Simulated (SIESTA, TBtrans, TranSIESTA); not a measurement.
# Green-function transport: 11 atomic layers of InP(001), P-terminated, between Ag(100) leads (relaxed at zero bias, lead layers held)

Which level of theory is enough for the transmission of 11 atomic layers of InP(001), P-terminated, between Ag(100) leads (relaxed at zero bias, lead layers held)? The current runs along the third cell vector; the first and last atoms are layers of the leads.

Program: SIESTA 5.4.2, TranSIESTA 5.4.2 and TBtrans 5.4.2. Level of theory: PBE, numerical atomic orbitals (DZP), PseudoDojo norm-conserving files converted to PSML; other levels are named step by step, in the first sound run; inputs show where later runs differ. Results are calculated unless marked as measured.

## 1. Set-up

The cell holds 37 atoms: 26 Ag, 6 P and 5 In. Cell: a = 4.150 Å, b = 4.150 Å, c = 43.138 Å, α = 90.0°, β = 90.0°, γ = 90.0°. Regions: left electrode layer, 8 atoms (8 Ag); scattering region, 21 atoms (10 Ag, 6 P and 5 In); right electrode layer, 8 atoms (8 Ag). The structure's axis is c.

## 2. Relaxation with the leads held

Contact distances set the coupling to the leads, so they are relaxed before any transport step; the lead layers are held so that they stay copies of the electrode cell.

RELAX.fdf

```
SystemLabel RELAX
NumberOfAtoms 37
NumberOfSpecies 3
%block ChemicalSpeciesLabel
  1 47 Ag
  2 15 P
  3 49 In
%endblock ChemicalSpeciesLabel
LatticeConstant 1.0 Ang
%block LatticeVectors
  4.150000 0.000000 0.000000
  0.000000 4.150000 0.000000
  0.000000 0.000000 43.138070
%endblock LatticeVectors
AtomicCoordinatesFormat Ang
%block AtomicCoordinatesAndAtomicSpecies
  0.000000 0.000000 1.037500 1
  2.075000 2.075000 1.037500 1
  2.075000 0.000000 3.112500 1
  0.000000 2.075000 3.112500 1
  0.000000 0.000000 5.187500 1
  2.075000 2.075000 5.187500 1
  2.075000 0.000000 7.262500 1
  0.000000 2.075000 7.262500 1
  0.000000 0.000000 9.337500 1
  2.075000 2.075000 9.337500 1
  2.075000 0.000000 11.412500 1
  0.000000 2.075000 11.412500 1
  0.000000 0.000000 12.979145 2
  2.075000 0.000000 14.489623 3
  2.075000 2.075000 16.000101 2
  0.000000 2.075000 17.510579 3
  0.000000 0.000000 19.021057 2
  2.075000 0.000000 20.531535 3
  2.075000 2.075000 22.042013 2
  0.000000 2.075000 23.552491 3
  0.000000 0.000000 25.062969 2
  2.075000 0.000000 26.573447 3
  2.075000 2.075000 28.083925 2
  2.075000 0.000000 29.650570 1
  0.000000 2.075000 29.650570 1
  0.000000 0.000000 31.725570 1
  2.075000 2.075000 31.725570 1
  2.075000 0.000000 33.800570 1
  0.000000 2.075000 33.800570 1
  0.000000 0.000000 35.875570 1
  2.075000 2.075000 35.875570 1
  2.075000 0.000000 37.950570 1
  0.000000 2.075000 37.950570 1
  0.000000 0.000000 40.025570 1
  2.075000 2.075000 40.025570 1
  2.075000 0.000000 42.100570 1
  0.000000 2.075000 42.100570 1
%endblock AtomicCoordinatesAndAtomicSpecies
XC.Functional GGA
XC.Authors PBE
PAO.BasisSize DZP
PAO.EnergyShift 0.01 Ry
PAO.SplitNorm 0.15
Mesh.Cutoff 250 Ry
ElectronicTemperature 800 K
Spin non-polarized
MaxSCFIterations 70
SCF.MustConverge true
SCF.DM.Tolerance 0.001
SCF.H.Tolerance 0.01 eV
SCF.Mixer.Method Pulay
SCF.Mixer.Weight 0.05
SCF.Mixer.History 10
WriteMullikenPop 1
%block kgrid.MonkhorstPack
  4 0 0 0.0
  0 4 0 0.0
  0 0 1 0.0
%endblock kgrid.MonkhorstPack
Diag.ParallelOverK true
MD.TypeOfRun Broyden
MD.Steps 16
MD.MaxForceTol 0.08 eV/Ang
MD.MaxDispl 0.15 Ang
Geometry.Must.Converge false
WriteForces true
WriteMDXmol true
%block Geometry.Constraints
  atom [1 -- 8]
  atom [30 -- 37]
%endblock Geometry.Constraints
```

On the command line:

```bash
$ OMP_NUM_THREADS=1 mpirun -n 4 siesta RELAX.fdf > relax.out
```

Log:

```text
[set-up: chosen lines alone; mixer, timer, moment and ruler lines and repeats of a warning are left out throughout]
                           *  WELCOME TO SIESTA  *
reinit: Reading from file RELAX.fdf
reinit: System Label: RELAX
Semicore shell(s) with  8 electrons included in the valence for Ag
Semicore shell(s) with 10 electrons included in the valence for In
%block PAO.Basis                 # Define Basis set
# WARNING: This information might be incomplete!
Ag                    5                    # Species label, number of l-shells
 n=4   0   1                         # n, l, Nzeta
   2.481
   1.000
 n=5   0   2                         # n, l, Nzeta
   6.899      5.057
   1.000      1.000
 n=4   1   1                         # n, l, Nzeta
   2.799
   1.000
 n=5   1   1                         # n, l, Nzeta
   6.899
   1.000
 n=4   2   2                         # n, l, Nzeta
   4.369      2.859
   1.000      1.000
P                     2                    # Species label, number of l-shells
 n=3   0   2                         # n, l, Nzeta
   4.859      3.414
   1.000      1.000
 n=3   1   2 P   1                   # n, l, Nzeta, Polarization, NzetaPol
   6.081      4.321
   1.000      1.000
In                    4                    # Species label, number of l-shells
 n=5   0   2                         # n, l, Nzeta
   6.130      4.466
   1.000      1.000
 n=5   1   2                         # n, l, Nzeta
   8.345      6.217
   1.000      1.000
 n=4   2   1                         # n, l, Nzeta
   3.597
   1.000
 n=5   2   1                         # n, l, Nzeta
   8.345
   1.000
%endblock PAO.Basis
siesta: System type = bulk
initatomlists: Number of atoms, orbitals, and projectors:     37   662   666
redata: Spin configuration                          = none
redata: Mesh Cutoff                                 =   250.0000 Ry
redata: Max. number of SCF Iter                     =       70
Total number of electrons:   589.000000
siesta: k-grid: Number of k-points = 11
  [ 1 -- 8 ]
  [ 30 -- 37 ]
                        Begin Broyden opt. move =      0
Attempting to read DM from file... Failed...
InitMesh: MESH = 40 x 40 x 432 = 691200
InitMesh: Mesh cutoff (required, used) =   250.000   256.759 Ry
[...]
iscf     Eharris(eV)        E_KS(eV)     FreeEng(eV)     dDmax    Ef(eV) dHmax(eV)
   scf:    1  -114470.204128  -118043.568376  -118043.869037  1.266998 -1.242735281.104175
   scf:    2    34854.527870   -73475.325547   -73475.767183  9.735027 -1.600637**********
   scf:    3  -117014.899411  -119609.649337  -119609.873948  9.945144 -1.937164 83.812276
   scf:    4  -119777.612937  -119738.013634  -119738.166430  0.127060 -2.003539 18.967419
   scf:    5  -119797.482887  -119771.778204  -119771.925875  0.202912 -2.164289 12.226006
   scf:    6  -119806.104819  -119791.853568  -119792.001000  0.197580 -2.318925 16.831703
   scf:    7  -119811.827536  -119803.470090  -119803.610454  0.126319 -2.405426  7.378081
   scf:    8  -119804.416968  -119809.574088  -119809.715419  0.255555 -2.618649 10.994564
   scf:    9  -119812.339986  -119811.095732  -119811.236185  0.011663 -2.630762  7.934354
   scf:   10  -119813.095701  -119812.295931  -119812.437006  0.013863 -2.651429  3.890247
   scf:   11  -119811.096325  -119812.362155  -119812.510145  0.019805 -2.715478  3.816105
   scf:   12  -119812.493529  -119812.685150  -119812.829704  0.010832 -2.711346  1.048681
[... 42 or more further cycles, with the geometry moves between them ...]
   scf:    9  -119812.878074  -119812.878103  -119813.016550  0.000657 -2.746153  0.029228
   scf:   10  -119812.877951  -119812.878134  -119813.016530  0.000797 -2.746217  0.060068
   scf:   11  -119812.878240  -119812.878211  -119813.016636  0.000197 -2.746279  0.023506
   scf:   12  -119812.878243  -119812.878244  -119813.016666  0.000375 -2.746325  0.008940
SCF Convergence by DM+H criterion
max |DM_out - DM_in|         :     0.0003752361
max |H_out - H_in|      (eV) :     0.0089396367
SCF cycle converged after 12 iterations
[...]
siesta: E_KS(eV) =          -119812.8782
[...]
Max    0.091484    constrained
[...]
Begin Broyden opt. move =      4
[...]
InitMesh: MESH = 40 x 40 x 432 = 691200
InitMesh: Mesh cutoff (required, used) =   250.000   256.759 Ry
[...]
iscf     Eharris(eV)        E_KS(eV)     FreeEng(eV)     dDmax    Ef(eV) dHmax(eV)
   scf:    1  -119812.783539  -119812.839882  -119812.978239  0.020274 -2.749072  1.305846
   scf:    2  -119114.548230  -119580.982186  -119581.157308  0.276980 -2.377126111.433774
   scf:    3  -119815.072350  -119812.876688  -119813.015183  0.275574 -2.746948  0.297281
   scf:    4  -119812.875999  -119812.877299  -119813.015802  0.000683 -2.746819  0.247031
   scf:    5  -119812.878307  -119812.878172  -119813.016685  0.000707 -2.746475  0.065058
   scf:    6  -119812.878357  -119812.878283  -119813.016800  0.000281 -2.746274  0.034423
   scf:    7  -119812.878372  -119812.878342  -119813.016867  0.000333 -2.746101  0.017228
   scf:    8  -119812.878349  -119812.878353  -119813.016889  0.000245 -2.746171  0.009091
SCF Convergence by DM+H criterion
max |DM_out - DM_in|         :     0.0002453292
max |H_out - H_in|      (eV) :     0.0090908920
SCF cycle converged after 8 iterations
[...]
siesta: E_KS(eV) =          -119812.8784
[...]
Max    0.077532    constrained
[...]
outcoor: Relaxed atomic coordinates (Ang):
[...]
siesta: Final energy (eV):
siesta:  Band Struct. =  -17241.708049
siesta:       Kinetic =   43559.769124
siesta:       Hartree =  327343.158025
siesta:         Edftu =       0.000000
siesta:       Eso     =       0.000000
siesta:    Ext. field =       0.000000
siesta:         Exch. =  -18341.399110
siesta:         Corr. =   -1095.958072
siesta:     Bulk bias =       0.000000
siesta:   Exch.-corr. =  -19437.357182
siesta:  Ion-electron = -699843.879655
siesta:       Ion-ion =  228565.431334
siesta:       Ekinion =       0.000000
siesta: D3 dispersion =       0.000000
siesta:         Total = -119812.878353
siesta:         Fermi =      -2.746171
[...]
WARNING: BASIS_ENTHALPY and BASIS_HARRIS_ENTHALPY files are deprecated. They will be removed in future releases.
[...]
Job completed
Job completed
```

Run time: 5 min. Hardware: 4 MPI ranks of Arm Neoverse V2, shared host; peak memory 1.4 GiB.

The steps of the relaxation:

| step | energy less that of the first step (eV) |
| --- | --- |
| 1 | 0.0000 |
| 2 | -0.0283 |
| 3 | -0.0951 |
| 4 | -0.1488 |

The atoms that moved most (Å):

| atom | dx | dy | dz | length |
| --- | --- | --- | --- | --- |
| Ag24 | 0.000 | 0.000 | 0.119 | 0.119 |
| Ag11 | 0.000 | 0.000 | -0.118 | 0.118 |
| Ag12 | 0.000 | 0.000 | 0.105 | 0.105 |
| Ag25 | 0.000 | 0.000 | -0.103 | 0.103 |
| In14 | 0.000 | 0.000 | 0.032 | 0.032 |
| In22 | 0.000 | 0.000 | -0.031 | 0.031 |
| Ag26 | 0.000 | 0.000 | 0.026 | 0.026 |
| Ag10 | 0.000 | 0.000 | -0.024 | 0.024 |

Final coordinates:

```cif
data_structure
_symmetry_space_group_name_H-M 'P 1'
_symmetry_Int_Tables_number 1
_cell_length_a 4.1500
_cell_length_b 4.1500
_cell_length_c 43.1381
_cell_angle_alpha 90.000
_cell_angle_beta 90.000
_cell_angle_gamma 90.000
_cell_volume 742.95
loop_
_atom_site_label
_atom_site_type_symbol
_atom_site_fract_x
_atom_site_fract_y
_atom_site_fract_z
_atom_site_occupancy
Ag1 Ag 0.00000 0.00000 0.02405 1
Ag2 Ag 0.50000 0.50000 0.02405 1
Ag3 Ag 0.50000 0.00000 0.07215 1
Ag4 Ag 0.00000 0.50000 0.07215 1
Ag5 Ag 0.00000 0.00000 0.12025 1
Ag6 Ag 0.50000 0.50000 0.12025 1
Ag7 Ag 0.50000 0.00000 0.16835 1
Ag8 Ag 0.00000 0.50000 0.16835 1
Ag9 Ag 0.00000 0.00000 0.21622 1
Ag10 Ag 0.50000 0.50000 0.21590 1
Ag11 Ag 0.50000 0.00000 0.26182 1
Ag12 Ag 0.00000 0.50000 0.26700 1
P13 P 0.00000 0.00000 0.30035 1
In14 In 0.50000 0.00000 0.33662 1
P15 P 0.50000 0.50000 0.37143 1
In16 In 0.00000 0.50000 0.40612 1
P17 P 0.00000 0.00000 0.44096 1
In18 In 0.50000 0.00000 0.47595 1
P19 P 0.50000 0.50000 0.51095 1
In20 In 0.00000 0.50000 0.54578 1
P21 P 0.00000 0.00000 0.58047 1
In22 In 0.50000 0.00000 0.61529 1
P23 P 0.50000 0.50000 0.65157 1
Ag24 Ag 0.50000 0.00000 0.69011 1
Ag25 Ag 0.00000 0.50000 0.68494 1
Ag26 Ag 0.00000 0.00000 0.73606 1
Ag27 Ag 0.50000 0.50000 0.73574 1
Ag28 Ag 0.50000 0.00000 0.78369 1
Ag29 Ag 0.00000 0.50000 0.78376 1
Ag30 Ag 0.00000 0.00000 0.83165 1
Ag31 Ag 0.50000 0.50000 0.83165 1
Ag32 Ag 0.50000 0.00000 0.87975 1
Ag33 Ag 0.00000 0.50000 0.87975 1
Ag34 Ag 0.00000 0.00000 0.92785 1
Ag35 Ag 0.50000 0.50000 0.92785 1
Ag36 Ag 0.50000 0.00000 0.97595 1
Ag37 Ag 0.00000 0.50000 0.97595 1
```

Numbers from this step:

* free energy: -119813.0169 eV
* Fermi energy: -2.746 eV
* orbitals: 662
* largest force component on a free atom: 0.07753 eV/Å
* geometry steps: 5

The path lists 4 of the run's 5 geometries; the energy of the last one is missing from the table. From the first geometry to the last the energy changes by -0.149 eV.

## 3. One principal layer of the lead

This step: PBE, numerical atomic orbitals (DZP), PseudoDojo norm-conserving files converted to PSML; periodic bulk run (SIESTA 5.4.2).

System of this step: principal layer of the lead. It takes space group Fm-3m (No. 225, cubic). Conventional cell: a = 4.150 Å, b = 4.150 Å, c = 4.150 Å, α = 90.00°, β = 90.00°, γ = 90.00°. Nearest to Ag lie 12 Ag at 2.93 Å.

The half-infinite leads enter through self-energies, which come from the Hamiltonian of one bulk principal layer. This run also gives the lead's Fermi level, to which the junction is matched.

ELEC.fdf

```
SystemLabel ELEC
NumberOfAtoms 8
NumberOfSpecies 3
%block ChemicalSpeciesLabel
  1 47 Ag
  2 15 P
  3 49 In
%endblock ChemicalSpeciesLabel
LatticeConstant 1.0 Ang
%block LatticeVectors
  4.150000 0.000000 0.000000
  0.000000 4.150000 0.000000
  0.000000 0.000000 8.300000
%endblock LatticeVectors
AtomicCoordinatesFormat Ang
%block AtomicCoordinatesAndAtomicSpecies
  0.000000 0.000000 1.037500 1
  2.075000 2.075000 1.037500 1
  2.075000 0.000000 3.112500 1
  0.000000 2.075000 3.112500 1
  0.000000 0.000000 5.187500 1
  2.075000 2.075000 5.187500 1
  2.075000 0.000000 7.262500 1
  0.000000 2.075000 7.262500 1
%endblock AtomicCoordinatesAndAtomicSpecies
XC.Functional GGA
XC.Authors PBE
PAO.BasisSize DZP
PAO.EnergyShift 0.01 Ry
PAO.SplitNorm 0.15
Mesh.Cutoff 300 Ry
ElectronicTemperature 300 K
Spin non-polarized
MaxSCFIterations 200
SCF.MustConverge true
SCF.DM.Tolerance 0.0001
SCF.H.Tolerance 0.001 eV
SCF.Mixer.Method Pulay
SCF.Mixer.Weight 0.05
SCF.Mixer.History 10
WriteMullikenPop 1
%block kgrid.MonkhorstPack
  6 0 0 0.0
  0 6 0 0.0
  0 0 12 0.0
%endblock kgrid.MonkhorstPack
Diag.ParallelOverK true
TS.HS.Save true
TS.DE.Save true
```

On the command line:

```bash
$ OMP_NUM_THREADS=1 mpirun -n 4 siesta ELEC.fdf > dzp.lead.out
```

Log:

```text
[set-up: chosen lines alone; mixer, timer, moment and ruler lines and repeats of a warning are left out throughout]
                           *  WELCOME TO SIESTA  *
reinit: Reading from file ELEC.fdf
reinit: System Label: ELEC
Semicore shell(s) with  8 electrons included in the valence for Ag
Semicore shell(s) with 10 electrons included in the valence for In
%block PAO.Basis                 # Define Basis set
# WARNING: This information might be incomplete!
Ag                    5                    # Species label, number of l-shells
 n=4   0   1                         # n, l, Nzeta
   2.481
   1.000
 n=5   0   2                         # n, l, Nzeta
   6.899      5.057
   1.000      1.000
 n=4   1   1                         # n, l, Nzeta
   2.799
   1.000
 n=5   1   1                         # n, l, Nzeta
   6.899
   1.000
 n=4   2   2                         # n, l, Nzeta
   4.369      2.859
   1.000      1.000
P                     2                    # Species label, number of l-shells
 n=3   0   2                         # n, l, Nzeta
   4.859      3.414
   1.000      1.000
 n=3   1   2 P   1                   # n, l, Nzeta, Polarization, NzetaPol
   6.081      4.321
   1.000      1.000
In                    4                    # Species label, number of l-shells
 n=5   0   2                         # n, l, Nzeta
   6.130      4.466
   1.000      1.000
 n=5   1   2                         # n, l, Nzeta
   8.345      6.217
   1.000      1.000
 n=4   2   1                         # n, l, Nzeta
   3.597
   1.000
 n=5   2   1                         # n, l, Nzeta
   8.345
   1.000
%endblock PAO.Basis
siesta: System type = bulk
initatomlists: Number of atoms, orbitals, and projectors:      8   152   144
redata: Spin configuration                          = none
redata: Mesh Cutoff                                 =   300.0000 Ry
redata: Max. number of SCF Iter                     =      200
Total number of electrons:   152.000000
siesta: k-grid: Number of k-points = 240
Attempting to read DM from file... Failed...
InitMesh: MESH = 48 x 48 x 90 = 207360
InitMesh: Mesh cutoff (required, used) =   300.000   324.961 Ry
[...]
iscf     Eharris(eV)        E_KS(eV)     FreeEng(eV)     dDmax    Ef(eV) dHmax(eV)
   scf:    1   -33626.765966   -33702.367965   -33702.377704  1.337438 -0.231572 13.179161
   scf:    2   -33720.193649   -33711.501987   -33711.512047  0.179377 -0.526206 11.363731
   scf:    3   -33748.043763   -33737.054961   -33737.061455  0.850529 -1.933627  0.555335
   scf:    4   -33736.408120   -33736.864621   -33736.870431  0.087527 -2.103785  1.002022
   scf:    5   -33737.217442   -33737.090571   -33737.097038  0.108393 -2.141066  0.178286
   scf:    6   -33737.091818   -33737.094392   -33737.100808  0.011917 -2.100508  0.074583
   scf:    7   -33737.095800   -33737.095522   -33737.101974  0.007305 -2.106330  0.007786
mix: Pulay -- inversion failed, > SVD [rank/size] 3 / 6
   scf:    8   -33737.095524   -33737.095523   -33737.101975  0.000057 -2.106058  0.007202
   scf:    9   -33737.095532   -33737.095528   -33737.101979  0.000145 -2.106015  0.005878
   scf:   10   -33737.095534   -33737.095531   -33737.101982  0.000119 -2.105980  0.004802
   scf:   11   -33737.095535   -33737.095533   -33737.101983  0.000097 -2.105953  0.003923
   scf:   12   -33737.095536   -33737.095535   -33737.101985  0.000100 -2.105977  0.003268
   scf:   13   -33737.095541   -33737.095539   -33737.101987  0.000335 -2.105829  0.000022
   scf:   14   -33737.095539   -33737.095539   -33737.101987  0.000000 -2.105829  0.000021
SCF Convergence by DM+H criterion
max |DM_out - DM_in|         :     0.0000002941
max |H_out - H_in|      (eV) :     0.0000211428
SCF cycle converged after 14 iterations
[...]
siesta: E_KS(eV) =           -33737.0955
[...]
Max    0.000479    constrained
[...]
siesta: Final energy (eV):
siesta:  Band Struct. =   -4818.943454
siesta:       Kinetic =   11528.622797
siesta:       Hartree =    7948.866836
siesta:         Edftu =       0.000000
siesta:       Eso     =       0.000000
siesta:    Ext. field =       0.000000
siesta:         Exch. =   -4763.548441
siesta:         Corr. =    -275.729129
siesta:     Bulk bias =       0.000000
siesta:   Exch.-corr. =   -5039.277570
siesta:  Ion-electron =  -28027.602796
siesta:       Ion-ion =  -20147.704805
siesta:       Ekinion =       0.000000
siesta: D3 dispersion =       0.000000
siesta:         Total =  -33737.095539
siesta:         Fermi =      -2.105829
[...]
WARNING: BASIS_ENTHALPY and BASIS_HARRIS_ENTHALPY files are deprecated. They will be removed in future releases.
[...]
Mulliken Atomic Populations:
Atom #   charge [q] valence [e]  Species
     1    -0.000000   19.000000  Ag
     2     0.000000   19.000000  Ag
     3    -0.000000   19.000000  Ag
     4     0.000000   19.000000  Ag
     5    -0.000000   19.000000  Ag
     6     0.000000   19.000000  Ag
     7    -0.000000   19.000000  Ag
     8     0.000000   19.000000  Ag
--------------------
 Total    -0.000000
[...]
Job completed
Job completed
```

The job ended after 21 s (4 MPI ranks; peak memory 0.83 GiB).

This step gave:

```
free energy                                    : -33737.1020 eV
Fermi energy                                   : -2.106 eV
orbitals                                       : 152
largest coupling past the next principal layer : 0 eV
```

SIESTA lists orbital radii in bohr. The longest on the lead's atoms, 6.90 bohr, is 3.65 Å, so two such orbitals overlap up to 7.30 Å; the nearest atoms of layers two apart are 10.58 Å apart. The projectors of the pseudopotentials let the Hamiltonian reach a little farther than the overlap.

A principal layer may touch only the next one. The stored Hamiltonian has no element past the next layer.

[end of part 1 of 4]

[Logs are printed without paths, hosts, clocks, repeated set-up lines and the standing remarks that a program may print on its own settings, such as how far it seeks lower states.]

[Hosts, paths, dates, database ids (printed as entryN), source tags and the programs' standing remarks are cut or masked in the printed files.]

[The hand estimate by Mott's formula is printed only where it lies within 25 % of the full integral.]
